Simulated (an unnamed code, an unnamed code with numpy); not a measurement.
## Cd3HgTe4 (ordered alloy, x = 0.75, cubic ordering, run in its primitive cell, cell built by hand): Seebeck coefficient, 600 K against p-type doping, fitted and tested on a withheld row

The structure was built from a prototype and need not be the compound's stable phase.

System: Cd3HgTe4 (ordered alloy, x = 0.75, cubic ordering, run in its primitive cell, cell built by hand), 3 Cd, 1 Hg and 4 Te in the cell, space group P-43m. Cell as run: a = 6.563, b = 6.563, c = 6.563 Å, angles 90.0, 90.0, 90.0°, 8 atoms.

Method: DFT r2SCAN, scalar-relativistic, plane waves, PAW; PAW set soft_1 (unnamed code). Settings shared by all rows: cutoff 500 eV. The valence top is 3-fold degenerate, so holes have several branches whose masses depend on direction. Spin–orbit coupling, left out here, would split a branch off, which lowers the hole density of states and the p-type Seebeck coefficient. Semilocal functionals usually give gaps that are too small, and light masses that are too light along with them. Spin–orbit coupling is left out, which can shift and split bands of the heavier elements.

Boltzmann transport in rigid bands with a constant relaxation time, without phonon drag. Mean of the diagonal.

Results; the value marked ? is withheld:

| p-type doping (cm⁻³) | Seebeck coefficient, 600 K (μV/K) |
| --- | --- |
| 1.000e17 | 515.5 |
| 1.000e18 | 645.6 |
| 3.000e18 | 555.1 |
| 1.000e19 | 452.2 |
| 3.000e19 | ? |
| 1.000e20 | 259.5 |
| 3.000e20 | 177.8 |
| 1.000e21 | 109.0 |

Choose a law, fit it, and give the withheld Seebeck coefficient, 600 K (p-type doping = 3.000e19 cm⁻³).

**Law.** For a non-degenerate semiconductor the Seebeck coefficient moves by (k/e) ln 10 = 198 μV/K for each decade of carriers, a straight line in log10 n. Only rows with |S| over 200 μV/K (a picked bound, near the onset of degeneracy) and past any maximum of |S| are used. In symbols, S = c0 + c1 log10 n, with Seebeck coefficient, 600 K in μV/K.

**Fit.** Least squares on 3 rows: the means are 19.159 for log10 n and 422.267 for the value; the sums about the means are Sxx = 1.19769 and Sxy = -232.238. So c1 = Sxy/Sxx = -193.906 and c0 = 422.267 − c1 × 19.159 = 4137.31.

| p-type doping (cm⁻³) | log10 n | computed | fit | computed − fit |
| --- | --- | --- | --- | --- |
| 3.000e18 | 18.477 | 555.1 | 554.51 | 0.59 |
| 1.000e19 | 19 | 452.2 | 453.10 | -0.90 |
| 1.000e20 | 20 | 259.5 | 259.19 | 0.31 |

The slope is -194 μV/K a decade, 98 % of the non-degenerate 198.

**Prediction.** At p-type doping = 3.000e19 cm⁻³, log10 n = 19.477, so the law predicts 360.60 μV/K. The computed value is 358.9 μV/K, 1.70 below the prediction (0.5 % of it). The row lies between fitted rows, so this is an interpolation.

Measured cost of this study's runs, whether or not they are used above (unnamed code, r2SCAN, Cd3HgTe4, 8 atoms, k-mesh 4×4×4, cutoff 500 eV), all on 4 threads of Arm Neoverse V1, shared host:

| run | dense mesh | runs | wall time |
| --- | --- | --- | --- |
| SCF | – | 1 | 13 s |
| cell relaxation | – | 2 | 41 to 66 s each |
| SCF, dense-mesh levels and bands, from a saved state | 8×8×8 | 1 | 83 s |
| SCF and states at listed k-points, from a saved state | – | 1 | 3.8 min |

Each time is that of one step. Some steps read the files of earlier runs, which need not all be listed here.

[Hosts, paths, dates, database ids (printed as entryN), source tags and the programs' standing remarks are cut or masked in the printed files.]
